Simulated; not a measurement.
Computed results, one entry a study.

**Ag2Bi (built on the sites of a database entry of YAu2): from the cell to its phonons**

The structure is tetragonal, space group I4/mmm (No. 139). Conventional cell: a = 3.504 Å, b = 3.504 Å, c = 10.288 Å, α = 90.00°, β = 90.00°, γ = 90.00°. Nearest to Bi lie 10 Ag at 3.12 to 3.25 Å. Ag has 4 Ag at 2.83 Å and 5 Bi at 3.12 to 3.25 Å nearest. Farther neighbours are not listed.

```xyz
3
Lattice="-1.7522 1.7522 5.1442 1.7522 -1.7522 5.1442 1.7522 1.7522 -5.1442" Properties=species:S:1:pos:R:3 pbc="T T T"
Bi    0.0000    0.0000    0.0000
Ag    0.0000    0.0000    7.0379
Ag    0.0000    0.0000    3.2505
```

| Quantity | Value |
| --- | --- |
| method | DFT PBEsol, scalar-relativistic, plane waves, PAW |
| program | unnamed code |
| settings of one run | cutoff 420 eV, 16×16×16 k-mesh, 2×2×2 q-mesh, Methfessel-Paxton occupations, smearing width 0.2 eV |
| cost | 5 runs, 12 min in all on 8 threads of Arm Neoverse V2, shared host (the runs of this entry) |
| notes | The structure was built from a prototype and need not be the compound’s stable phase. The program’s warnings: eigensolver not converged and vibrations at or below zero. With no gap, or one that is small against the smearing, the frequencies hang on the k mesh and the smearing, most of all near Kohn anomalies. The phonon runs are without spin polarisation, although the cell has an odd electron count. Spin-orbit coupling is left out, which can matter for the heavy elements here. A phonon run warned that its eigensolver left some bands unconverged in a pass. The starting cell was built on a prototype and not taken from a measurement, so the phase need not exist. The q mesh stands for a supercell only 7.0 Å across, so branches between the solved wavevectors are rough. These are harmonic frequencies at zero temperature: anharmonic shifts, linewidths and thermal expansion are left out. |
| space group after relaxation (within 0.01 Å) | I4/mmm |
| volume per atom | 21.1 Å³ |
| electronic character | no gap on this mesh |
| highest optical mode at the zone centre (no LO-TO term) | 125 cm⁻¹ |
| lowest optical zone-centre mode | 59.2 cm⁻¹ |
| lowest mode on the q mesh (acoustic modes at Γ apart) | -32.9 cm⁻¹ |
| highest frequency on the path or at a solved wavevector | 134 cm⁻¹ |
| imaginary modes on the 2×2×2 q mesh | yes |

Modes are clearly imaginary (beyond 10i cm⁻¹) at 2 of the 4 irreducible wavevectors, most at q = (0, 0, -0.5) (32.9i cm⁻¹), so this structure is not a minimum of the energy. The optical modes at Γ span 59 to 125 cm⁻¹.

[Logs are printed without paths, hosts, clocks, repeated set-up lines and the standing remarks that a program may print on its own settings, such as how far it seeks lower states.]

[Hosts, paths, dates, database ids (printed as entryN), source tags and the programs' standing remarks are cut or masked in the printed files.]
